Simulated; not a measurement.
# SnCl2 (model cell, started as CdI2 type): phonon inputs changed

Aim: a phonon run on SnCl2 (model cell, started as CdI2 type) at the usual settings, then tests of other inputs against it.

Main program and level: unnamed code; DFT PBEsol, scalar-relativistic, plane waves, PAW.

The structure was built from a prototype and need not be the compound's stable phase.

### 1. The structure

The structure is trigonal, space group P-3m1 (No. 164). Conventional cell: a = 4.204 Å, b = 4.204 Å, c = 6.187 Å, α = 90.00°, β = 90.00°, γ = 120.00°. Nearest to Sn lie 6 Cl at 2.85 Å. Nearest to Cl lie 3 Sn at 2.85 Å. Farther neighbours and most contacts between anions are not listed.

As a file:

```cif
data_structure
_symmetry_space_group_name_H-M 'P-3m1'
_symmetry_Int_Tables_number 164
_cell_length_a 4.2045
_cell_length_b 4.2045
_cell_length_c 6.1866
_cell_angle_alpha 90.000
_cell_angle_beta 90.000
_cell_angle_gamma 120.000
_cell_volume 94.71
loop_
_atom_site_label
_atom_site_type_symbol
_atom_site_symmetry_multiplicity
_atom_site_Wyckoff_symbol
_atom_site_fract_x
_atom_site_fract_y
_atom_site_fract_z
_atom_site_occupancy
Sn1 Sn 1 a 0.00000 0.00000 0.00000 1
Cl1 Cl 2 d 0.33333 0.66667 0.24031 1
```

### 2. Modes at Γ

The cell comes from relaxations at this level that are not shown. The zone centre comes first: it holds the modes that light can see, as far as symmetry allows. The response to a homogeneous field gives the Born charges and the dielectric tensor, and its change with displacement the Raman tensors.

input.yaml reads:

```yaml
crystal:
  lattice:
    - [4.2044724114, 0.0, 0.0]
    - [-2.1022362057, 3.6411799178, 0.0]
    - [0.0, 0.0, 6.1865968417]
  atoms:
    - { symbol: Sn, position: [0.0, 0.0, 0.0] }
    - { symbol: Cl, position: [0.3333333333, 0.6666666667, 0.2403134684] }
    - { symbol: Cl, position: [0.6666666667, 0.3333333333, 0.7596865316] }
kpoints:
  mp_grid: { grid: [9, 9, 4] }
hamiltonian:
  xc: pbesol
scf:
  occupations: { method: fixed }
output:
  eigenvalues: true
phonons:
  method: dfpt
  dielectric: true
  rigid_motions: translations
  raman: true
```

Started as:

```sh
dft run input.yaml --threads 4 --pin off --max-ram 7168MiB --backend cpu --events-out ev --progress --plain --runs-dir out
```

Numbers of over 12 decimals in the logs are rounded to 6 here.

Output:

```text
Engine: dft, aarch64-unknown-linux-gnu
Pseudopotentials: kind: paw
Pseudopotential: Sn, paw, valence charge 14, recommended cutoff 420 eV (normal), Sn.paw
Pseudopotential: Cl, paw, valence charge 7, recommended cutoff 420 eV (normal), Cl.paw
Functional definition: PBEsol
  exchange = pbesol_x
  correlation = pbesol_c
Crystal: 3 atoms, lattice volume = 94.712 Å³
Basis set: ecut = 420 eV, 1839 PW (Γ), exchange–correlation on 60×60×90 points (8 copies of the dense FFT grid, shifted against one another)
Bands: 18, of which v1, the nominal top of the filled ones, is band 14 counted from 1 (13 counted from 0)
Symmetry: 12 space group operations
k-points: 95 of 324 (irreducible under 2 space group operations, time reversal used)
Non-local potential: Sn, projectors of the file, l = 0: 2, l = 1: 2, l = 2: 2, l = 3: 2
Non-local potential: Cl, projectors of the file, l = 0: 2, l = 1: 2, l = 2: 2
PAW form: soft (Blöchl's): semilocal exchange-correlation on the pseudo side does not see the compensation charge
PAW frozen core: Sn, regenerated for the run's functional, and the local potential with it (the file was generated under x = pbe(κ = 0.804, μ = 0.219515), c = pbe(β = 0.066725))
PAW frozen core: Cl, regenerated for the run's functional, and the local potential with it (the file was generated under x = pbe(κ = 0.804, μ = 0.219515), c = pbe(β = 0.066725))
PAW one-centre angular grid: Sn, 590 points (default); XC on 64 Gauss nodes
PAW one-centre angular grid: Cl, 110 points (default); XC on 64 Gauss nodes
Initial density: superposition of atomic densities (neutral atoms: chi_scale 0, normalization atom), corrected by the library's trained network
Initial wavefunctions: pseudopotential atomic-orbital guess
Functional: x = pbesol(κ = 0.804, μ = 0.123457), c = pbesol(β = 0.046)
SCF iter   1: F=—  HF=-8074.206527 eV  |F-HF|=—  |Δ(HF+E_count)|=         —  Δρ=3.63e-3  dr2=1.93e-2  ethr=1.77e-3  ⟨swp⟩=5.0  Hψ=7634  notcnv=0  defer=180
preconditioner: auto → Resta (q_TF=auto, 2.227 Å⁻¹)  ε∞=2.7  [insulator: Δε(μ)=1.967 eV  Ē_g=15.575 eV  n_scr=22 (ndim 8)  ℏωp=20.2 eV  f_vac=0.154  ε∞_Penn≈2.7]
SCF iter   2: F=—  HF=-8074.199985 eV  |F-HF|=—  |Δ(HF+E_count)|=   6.54e-3  Δρ=1.31e-3  dr2=1.25e-3  ethr=6.90e-5  ⟨swp⟩=2.7  Hψ=3367  notcnv=0  defer=187
SCF iter   3: F=—  HF=-8074.199799 eV  |F-HF|=—  |Δ(HF+E_count)|=   1.86e-4  Δρ=3.85e-4  dr2=1.11e-4  ethr=4.47e-6  ⟨swp⟩=2.0  Hψ=3233  notcnv=0  defer=187
SCF iter   4: F=—  HF=-8074.199837 eV  |F-HF|=—  |Δ(HF+E_count)|=   3.83e-5  Δρ=1.24e-4  dr2=1.23e-5  ethr=3.95e-7  ⟨swp⟩=2.0  Hψ=2298  notcnv=0  defer=118
SCF iter   5: F=—  HF=-8074.199856 eV  |F-HF|=—  |Δ(HF+E_count)|=   1.85e-5  Δρ=1.99e-5  dr2=5.23e-7  ethr=4.39e-8  ⟨swp⟩=2.0  Hψ=2376  notcnv=0  defer=52
SCF iter   6: F=—  HF=-8074.199858 eV  |F-HF|=—  |Δ(HF+E_count)|=   2.51e-6  Δρ=3.22e-6  dr2=2.25e-8  ethr=1.87e-9  ⟨swp⟩=2.0  Hψ=2502  notcnv=0
SCF iter   7: F=—  HF=-8074.199858 eV  |F-HF|=—  |Δ(HF+E_count)|=   1.05e-7  Δρ=1.17e-6  dr2=2.09e-9  ethr=8.04e-11  ⟨swp⟩=2.0  Hψ=2510  notcnv=0  defer=3
SCF iter   8: F=—  HF=-8074.199858 eV  |F-HF|=—  |Δ(HF+E_count)|=   6.10e-9  Δρ=3.10e-7  dr2=1.25e-10  ethr=7.45e-12  ⟨swp⟩=2.0  Hψ=2493  notcnv=0  defer=8
SCF iter   9: F=-8074.199858 eV  HF=-8074.199858 eV  |F-HF|=9.09e-12  |Δ(HF+E_count)|=  3.49e-10  Δρ=5.55e-8  dr2=3.51e-12  ethr=1.00e-12  ⟨swp⟩=9.9  Hψ=11671  notcnv=0
SCF 1 converged in 9 iterations: F = -8074.199858 eV  dr2 = 3.51e-12
  greatest PAW one-centre occupation: 0.993 electrons in one spin orbital (limit 2), on the Sn atom at site 0 (counted from 0), in its partial waves of l = 2
NSCF: frozen V_eff on 4 k-points
DFPT response loops at Γ: preconditioner auto → none (the input reference at scf.mixing.eps_inf says where Resta's filter doesn't serve); β = 0.50; Broyden in place of MSR1
── the response to a field inside a basis, on 10×10×6 k-points: an SCF that follows is theirs, and a resumed run solves both again ──
Bands: 15, of which v1, the nominal top of the filled ones, is band 14 counted from 1 (13 counted from 0)
k-points: 165 of 600 (irreducible under 4 space group operations)
Initial density: handed on by an earlier stage of this run
Initial wavefunctions: pseudopotential atomic-orbital guess (no wavefunctions were taken with the density)
Eigensolver: Dense (165 Hₖ)
SCF iter   1: F=—  HF=-8074.197036 eV  |F-HF|=—  |Δ(HF+E_count)|=         —  Δρ=9.61e-5  dr2=1.38e-6  ethr=1.00e-1
preconditioner: auto → Resta (q_TF=auto, 2.227 Å⁻¹)  ε∞=3.1  [insulator: Δε(μ)=2.140 eV  Ē_g=14.101 eV  n_scr=22 (ndim 8)  ℏωp=20.2 eV  f_vac=0.158  ε∞_Penn≈3.1]
SCF iter   2: F=—  HF=-8074.197037 eV  |F-HF|=—  |Δ(HF+E_count)|=   1.04e-6  Δρ=4.95e-5  dr2=4.01e-7  ethr=4.94e-9
SCF iter   3: F=—  HF=-8074.197038 eV  |F-HF|=—  |Δ(HF+E_count)|=   4.65e-7  Δρ=4.93e-6  dr2=9.71e-9  ethr=1.43e-9
SCF iter   4: F=—  HF=-8074.197038 eV  |F-HF|=—  |Δ(HF+E_count)|=   2.60e-9  Δρ=7.99e-7  dr2=7.05e-10  ethr=3.47e-11
SCF iter   5: F=-8074.197038 eV  HF=-8074.197038 eV  |F-HF|=4.64e-11  |Δ(HF+E_count)|=  3.11e-10  Δρ=2.37e-7  dr2=8.86e-11  ethr=2.52e-12
SCF 1 converged in 5 iterations: F = -8074.197038 eV  dr2 = 8.86e-11
DFPT response loops at Γ: mixed as the last ones told, above
DFPT response loops at Γ: mixed as the last ones told, above
SCF converged after 9 iterations
Free energy (F): -8074.199858 eV
Harris-Foulkes:  -8074.199858 eV  (|F-HF|=9.09e-12)
Internal energy: -8074.199858 eV  (E = F + TS)
E sigma→0 (E₀):  -8074.199858 eV
Fermi energy:    2.938800 eV
--- Per-component energies (eV) ---
  E_band       = -221.472180
  E_kinetic    = 504.993921
  E_local      = -2014.109132  (includes V_loc(G=0)·N_el)
  E_nonlocal   = 26.403465
  E_hartree    = 969.767923
  E_xc         = -591.512602
  E_vxc        = -339.282063  (∫ρ·V_xc dr)
  E_paw        = -5342.341454  (= ΣΔE_a)
  E_vpaw       = -339.014387  (= ΣTr[D̂ρ^β])
  E_aug_tail   = 0.000189  (compensation charges beyond the density's cutoff)
  E_ewald      = -1627.843872
  E_core_change = 0.441704  (= ΣΔE_core)
  E_smearing   = -0.000000  (= −TS)
  E_closure    = 0.000000  (closes the sum)
  Σ components = -8074.199858   (vs F -8074.199858, Δ=0.00e0)
--- Band table (eV; the first three rows and the last of 95) ---
  k-point 0: bands = [... 10 lower, 0.6624, 0.6624, 1.2461, 1.6853, 5.1573, 6.8961, 6.8961, 10.0749]
  k-point 1: bands = [... 10 lower, 0.7045, 0.7045, 0.8255, 2.1139, 5.0702, 6.8464, 6.8464, 10.4105]
  k-point 2: bands = [... 10 lower, 0.5758, 0.7305, 0.7305, 2.3756, 4.9755, 6.7983, 6.7983, 11.1796]
  k-point 94: bands = [... 10 lower, 0.0578, 0.8726, 0.9664, 2.7119, 6.5992, 6.9622, 7.5855, 10.2406]
--- Phonons (Γ-DFPT): 4 representative perturbations + reference, on 95 of 324 k-points (Σ response iterations 13) ---
  k mesh reduced under 2 symmetry operations, with k and −k counted as one. Each operation leaves every solved perturbation unchanged. A smaller set is not considered because the run solves the response to a homogeneous field
  ASR residual: 8.070e-5 → 0.000e0 eV/Å²; symmetrization residual: 1.354e-5 eV/Å²
  ASR residual per site (eV/Å²): 8.07e-5 2.57e-5 2.57e-5
  Γ frequencies (cm⁻¹): 0.00 0.00 0.00 57.17 57.17 147.38 147.38 172.42 182.27
  ε∞ (high-frequency dielectric tensor):
        4.700013     0.000000     0.000000
        0.000000     4.700013     0.000000
        0.000000     0.000000     2.975580
  ε⁰ (static dielectric tensor: ions relaxed, cell fixed):
       68.139144    -0.000000     0.000000
       -0.000000    68.139144    -0.000000
        0.000000    -0.000000     3.724133
  ε⁰ − ε∞ (ionic part):
       63.439131    -0.000000     0.000000
       -0.000000    63.439131    -0.000000
        0.000000    -0.000000     0.748552
  softest optical mode at Γ: 57.17 cm⁻¹; the repairs (sum rule, projections) moved no ω² at Γ by more than (1.06 cm⁻¹)²
  Born effective charges Z* (e; rows j = field, columns β = displacement):
    site 0:
         4.20909    0.00000    0.00000
         0.00000    4.20909   -0.00000
         0.00000   -0.00000    1.45766
    site 1:
        -2.10454   -0.00000   -0.00000
        -0.00000   -2.10454    0.00000
        -0.00000    0.00000   -0.72883
    site 2:
        -2.10454   -0.00000   -0.00000
        -0.00000   -2.10454   -0.00000
        -0.00000    0.00000   -0.72883
  Z* charge neutrality: 1.010e-3 e pre-enforcement
  solved inside a basis spanned on kpoints, on 10×10×6 k-points: ε∞ is read to err by 1.2e-2, Z* by 1.5e-2 e (field_mesh: kpoints solves on kpoints); Z* is corrected for what the basis lacks
  Raman tensors (in the event stream and the table raman_tensors.tsv): an entry may err by 4.3e-3 Å², one of the second-order susceptibility by 1.5e-20 pm/V (basis, points and sum rule); their sum over the sites missed zero by 8.882e-16 Å² ahead of its enforcement
  optical modes at Γ without the LO–TO term, one row a degenerate level:
      ω (cm⁻¹)  modes    IR ((D/Å)²/amu)  static Raman (Å⁴/amu)  depolarisation
         57.17      2            18.4160                 0.0000               —
        147.38      2             0.0000                17.2024           0.750
        172.42      1             0.0000                65.7524           0.132
        182.27      1             1.1043                 0.0000               —
  optical modes at Γ + LO–TO along q̂ = [1.0000, 0.0000, 0.0000]:
      ω (cm⁻¹)  modes    IR ((D/Å)²/amu)  static Raman (Å⁴/amu)  depolarisation
         57.17      1             9.2080                 0.0000               —
        147.38      2             0.0000                17.2024           0.750
        172.42      1             0.0000                65.7524           0.132
        182.27      1             1.1043                 0.0000               —
        217.69      1             9.2080                 0.0000               —
  optical modes at Γ + LO–TO along q̂ = [0.0000, 1.0000, 0.0000]:
      ω (cm⁻¹)  modes    IR ((D/Å)²/amu)  static Raman (Å⁴/amu)  depolarisation
         57.17      1             9.2080                 0.0000               —
        147.38      2             0.0000                17.2024           0.750
        172.42      1             0.0000                65.7524           0.132
        182.27      1             1.1043                 0.0000               —
        217.69      1             9.2080                 0.0000               —
  optical modes at Γ + LO–TO along q̂ = [0.0000, 0.0000, 1.0000]:
      ω (cm⁻¹)  modes    IR ((D/Å)²/amu)  static Raman (Å⁴/amu)  depolarisation
         57.17      2            18.4160                 0.0000               —
        147.38      2             0.0000                17.2024           0.750
        172.42      1             0.0000                65.7524           0.132
        203.91      1             1.1043                 0.0000               —
```

The job ended after 6.1 min (4 threads of Arm Neoverse V1, shared host; peak memory 2 GiB).

This step gave:

```yaml
gap_on_the_k_mesh: 2.037 eV
volume_per_atom: 31.57 Å³
sum_rule_residual_before_enforcement: 8.07e-5 eV/Å²
miss_of_the_charge_sum_rule: 0.001010 e
estimated_error_of_the_dielectric_tensor: 0.01183
estimated_error_of_the_born_charges: 0.01495 e
point_group: -3m
highest_optical_mode_at_the_zone_centre_no_lo_to_term: 182.3 cm⁻¹
lowest_optical_zone_centre_mode: 57.17 cm⁻¹
mean_high_frequency_dielectric_constant: 4.125
largest_born_charge_third_of_the_trace: 3.292 e
mean_static_dielectric_constant: 46.67
top_of_the_zone_centre_spectrum_with_the_field: 217.7 cm⁻¹
```

Without the LO-TO term. Patterns of degenerate modes are one choice out of their space. The modes at Γ (shares of kinetic energy by element, %):

| mode | frequency (cm⁻¹) | symmetry | Sn % | Cl % |
| --- | --- | --- | --- | --- |
| 1 | 0.0 | acoustic | 63 | 37 |
| 2 | 0.0 | acoustic | 63 | 37 |
| 3 | 0.0 | acoustic | 63 | 37 |
| 4 | 57.2 | Eu | 37 | 63 |
| 5 | 57.2 | Eu | 37 | 63 |
| 6 | 147.4 | Eg | 0 | 100 |
| 7 | 147.4 | Eg | 0 | 100 |
| 8 | 172.4 | A1g | 0 | 100 |
| 9 | 182.3 | A2u | 37 | 63 |

Displacements in mode 4 (57.2 cm⁻¹), the largest set to 1:
```
Sn1  0.60  0.27  0.00
Cl2 -1.00 -0.45  0.00
Cl3 -1.00 -0.45  0.00
```

Displacements in mode 9 (182.3 cm⁻¹), the largest set to 1:
```
Sn1  0.00  0.00  0.60
Cl2  0.00  0.00 -1.00
Cl3  0.00  0.00 -1.00
```

Before it was imposed, the acoustic sum rule was missed by 8.1e-5 eV/Å² and the charge sum rule by 0.0010 e. Small misses are needed for a sound result but don't prove that mesh and cutoff are converged. The lowest optical mode is real, 57.2 cm⁻¹.

### 3. Response at finite wavevector

Stability and thermal properties need the whole zone. Linear response on a 3×3×2 q mesh gives force constants as far as a supercell of that size would, and the tensors from the zone-centre run are typed in so that the long-range dipole term is interpolated apart.

input.yaml, the sections that differ from step 2:

```yaml
phonons:
  method: dfpt
  qmesh: [3, 3, 2]
  temperatures: { t_max: 1000, t_step: 50 }
  qpath:
    path:
      - [[0.0, 0.0, 0.0], [0.5, 0.0, 0.0], [0.33333333, 0.33333333, 0.0], [0.0, 0.0, 0.0], [0.0, 0.0, 0.5], [0.5, 0.0, 0.5], [0.33333333, 0.33333333, 0.5], [0.0, 0.0, 0.5]]
      - [[0.5, 0.0, 0.5], [0.5, 0.0, 0.0]]
      - [[0.33333333, 0.33333333, 0.5], [0.33333333, 0.33333333, 0.0]]
    npoints: 10
  non_analytic_term:
    high_frequency_dielectric_tensor: [[4.7, 0.0, 0.0], [0.0, 4.7, 0.0], [0.0, 0.0, 2.9756]]
    born_effective_charges:
      - { species: Sn, tensor: [[4.2091, 0.0, 0.0], [0.0, 4.2091, 0.0], [0.0, 0.0, 1.4577]] }
      - { species: Cl, tensor: [[-2.1045, 0.0, 0.0], [0.0, -2.1045, 0.0], [0.0, 0.0, -0.7288]] }
      - { species: Cl, tensor: [[-2.1045, 0.0, 0.0], [0.0, -2.1045, 0.0], [0.0, 0.0, -0.7288]] }
    source: "zone-centre run at this cell"
# crystal, kpoints, hamiltonian, scf, output: as in step 2
```

Output:

```text
Warning: phonons: the dynamical matrix that this run interpolates holds no multipole term above the dipole-dipole one, and a site of this crystal is no centre of inversion, so its interpolated transverse optical and acoustic branches and sound speeds can stay off near Gamma, and the density of states and the thermodynamics with them. What a run solves at a wave vector of phonons.qpoints, Gamma apart, where the deck admits one, is free of this, and under fd what a larger phonons.supercell samples
[...]
Crystal: 3 atoms, lattice volume = 94.712 Å³
Basis set: ecut = 420 eV, 1839 PW (Γ), exchange–correlation on 60×60×90 points (8 copies of the dense FFT grid, shifted against one another)
Bands: 18, of which v1, the nominal top of the filled ones, is band 14 counted from 1 (13 counted from 0)
Symmetry: 12 space group operations
k-points: 43 of 324
[...]
SCF iter   1: F=—  HF=-8074.206285 eV  |F-HF|=—  |Δ(HF+E_count)|=         —  Δρ=3.63e-3  dr2=1.94e-2  ethr=1.77e-3  ⟨swp⟩=5.0  Hψ=3486  notcnv=0  defer=80
[...]
SCF iter   9: F=-8074.199858 eV  HF=-8074.199858 eV  |F-HF|=5.46e-12  |Δ(HF+E_count)|=  3.51e-10  Δρ=5.40e-8  dr2=3.38e-12  ethr=1.00e-12  ⟨swp⟩=10.1  Hψ=5305  notcnv=0
SCF 1 converged in 9 iterations: F = -8074.199858 eV  dr2 = 3.38e-12
[...]
NSCF: frozen V_eff on 43 k-points
[...]
DFPT response loops at q = (0, 0, 0) (fractional): preconditioner auto → none (the input reference at scf.mixing.eps_inf says where Resta's filter doesn't serve); β = 0.50; Broyden in place of MSR1
[...]
WARN: phonons: 15 modes above zero would be rigid motions if what is in doubt were free, and are counted in the zero-point energy, free energy, entropy and heat capacity. With what each adds to F at 1000 K, by the weight of its row in the mesh: 3.04 cm⁻¹ (-0.000 eV; rigid weight 1.000, of which rotation 0.000), 3.04 cm⁻¹ (-0.000 eV; rigid weight 1.000, of which rotation 0.000), 5.16 cm⁻¹ (-0.000 eV; rigid weight 1.000, of which rotation 0.000), 5.68 cm⁻¹ (-0.000 eV; rigid weight 0.999, of which rotation 0.000), 5.68 cm⁻¹ (-0.000 eV; rigid weight 0.999, of which rotation 0.000), 7.62 cm⁻¹ (-0.000 eV; [rest of the remark cut]
SCF converged after 9 iterations
Free energy (F): -8074.199858 eV
[...]
Internal energy: -8074.199858 eV  (E = F + TS)
E sigma→0 (E₀):  -8074.199858 eV
Fermi energy:    2.938800 eV
[...]
--- Band table (eV; the first three rows and the last of 43) ---
  k-point 0: bands = [... 10 lower, 0.6624, 0.6624, 1.2461, 1.6853, 5.1573, 6.8961, 6.8961, 10.0749]
  k-point 1: bands = [... 10 lower, 0.7045, 0.7045, 0.8255, 2.1139, 5.0702, 6.8464, 6.8464, 10.4105]
  k-point 2: bands = [... 10 lower, 0.5758, 0.7305, 0.7305, 2.3756, 4.9755, 6.7983, 6.7983, 11.1796]
  k-point 42: bands = [... 10 lower, -0.4116, 1.0299, 1.0299, 2.9388, 7.0332, 7.0332, 7.4371, 11.2314]
--- Phonons (Γ-DFPT): 4 representative perturbations + reference (Σ response iterations 13) ---
  ASR residual: 7.946e-5 → 0.000e0 eV/Å²; symmetrization residual: 1.172e-5 eV/Å²
  ASR residual per site (eV/Å²): 7.95e-5 2.70e-5 2.70e-5
  Γ frequencies (cm⁻¹): 0.00 0.00 0.00 57.17 57.17 147.38 147.38 172.42 182.27
--- Phonons (arbitrary-q DFPT): 6 irreducible q on the 3×3×2 mesh ---
  q = [0.0000, 0.0000, 0.0000] (star 1, of the zone-centre solve; hermiticity 4.32e-6, symmetrization 4.36e-12): -0.00 -0.00 0.00 57.17 57.17 147.38 147.38 172.42 182.27
  q = [0.0000, 0.0000, -0.5000] (star 1, 4 solved perturbations in 276 linear systems a pass and spin channel, the states on 95 of 324 k-point pairs; hermiticity 3.35e-6, symmetrization 4.18e-11): 9.17 9.17 16.77 61.86 61.86 146.19 146.19 170.69 204.91
  q = [0.0000, 0.3333, 0.0000] (star 6, 6 solved perturbations on 180 of 324 k-point pairs; hermiticity 2.34e-6, symmetrization 1.29e-11): -31.27 21.90 43.55 69.67 73.63 136.37 154.69 172.51 201.54
[...]
sum rule: each row above includes the acoustic sum rule's correction from the zone centre's row sums; it moved no ω² by more than (0.46 cm⁻¹)²
  mesh force constants: q→R imaginary residual 0.00e0; ASR residual 7.946e-5 → 0.000e0 eV/Å²; symmetrization residual 4.441e-15 eV/Å²
  interpolated dispersion: 94 rows × 9 modes
  density of states and harmonic sums: on the 18×18×10 q-mesh, interpolated from the force constants of a 3×3×2 supercell (with the dipole–dipole term of supplied tensors)
  largest difference from the sums on the solved wave vectors: F 2.31e-2 eV, S 4.81e-5 and C_V 2.49e-5 eV/K
  zero-point energy: 0.055636 eV/cell   skipped modes (ω ≤ 0): 250, of them read as no rigid motion or as one in doubt: 247 (7.654e-1 modes/cell left out, lowest -89.86 cm⁻¹)   rigid motions above zero, counted: 15   left out of the sums: 8.52e-2 of the cell's modes: C_V's classical limit lies that fraction below 3 k_B per atom; for a crystal, a wire or a layer, F and S can be off by more, and a phonons.interpolated_qmesh denser along its periods is the remedy for the sampling
```

Elapsed: 2.8 min, on 4 threads; peak memory 1 GiB; 11 min of CPU time.

Numbers from this step:

* sum-rule residual before enforcement: 7.95e-5 eV/Å²
* lowest frequency on the path: -89.86 cm⁻¹
* highest frequency on the path or at a solved wavevector: 217.7 cm⁻¹
* lowest mode on the q mesh (acoustic modes at Γ apart): -73.51 cm⁻¹

Frequencies (cm⁻¹) solved at each irreducible wavevector; negative means imaginary. Frequencies by wavevector, by row:

| q in reciprocal lattice units | star | mode 1 | mode 2 | mode 3 | mode 4 | mode 5 | mode 6 | mode 7 | mode 8 | mode 9 |
| --- | --- | --- | --- | --- | --- | --- | --- | --- | --- | --- |
| 0 0 0 | 1 | 0 | 0 | 0 | 57.2 | 57.2 | 147.4 | 147.4 | 172.4 | 182.3 |
| 0 0 -0.5 | 1 | 9.2 | 9.2 | 16.8 | 61.9 | 61.9 | 146.2 | 146.2 | 170.7 | 204.9 |
| 0 0.3333 0 | 6 | -31.3 | 21.9 | 43.5 | 69.7 | 73.6 | 136.4 | 154.7 | 172.5 | 201.5 |
| 0 0.3333 -0.5 | 6 | -32 | 11.1 | 43.1 | 68.8 | 73.9 | 137.3 | 157.7 | 169.8 | 191.8 |
| 0.3333 0.3333 0 | 2 | -73.5 | 53.4 | 73.8 | 73.8 | 98.4 | 98.4 | 156.9 | 156.9 | 185.2 |
| 0.3333 0.3333 -0.5 | 2 | -68.2 | 55.1 | 76.5 | 76.5 | 101.6 | 101.6 | 155.8 | 155.8 | 184 |

Symmetry leaves 6 wavevectors to solve. The lowest mode among them, the acoustic zeros apart, lies at q = (0.333, 0.333, 0) and is imaginary, 73.5i cm⁻¹, so the energy falls along it. Between them the interpolated path dips to 90i cm⁻¹.

[end of part 1 of 3]

[Logs are printed without paths, hosts, clocks, repeated set-up lines and the standing remarks that a program may print on its own settings, such as how far it seeks lower states.]

[Hosts, paths, dates, database ids (printed as entryN), source tags and the programs' standing remarks are cut or masked in the printed files.]
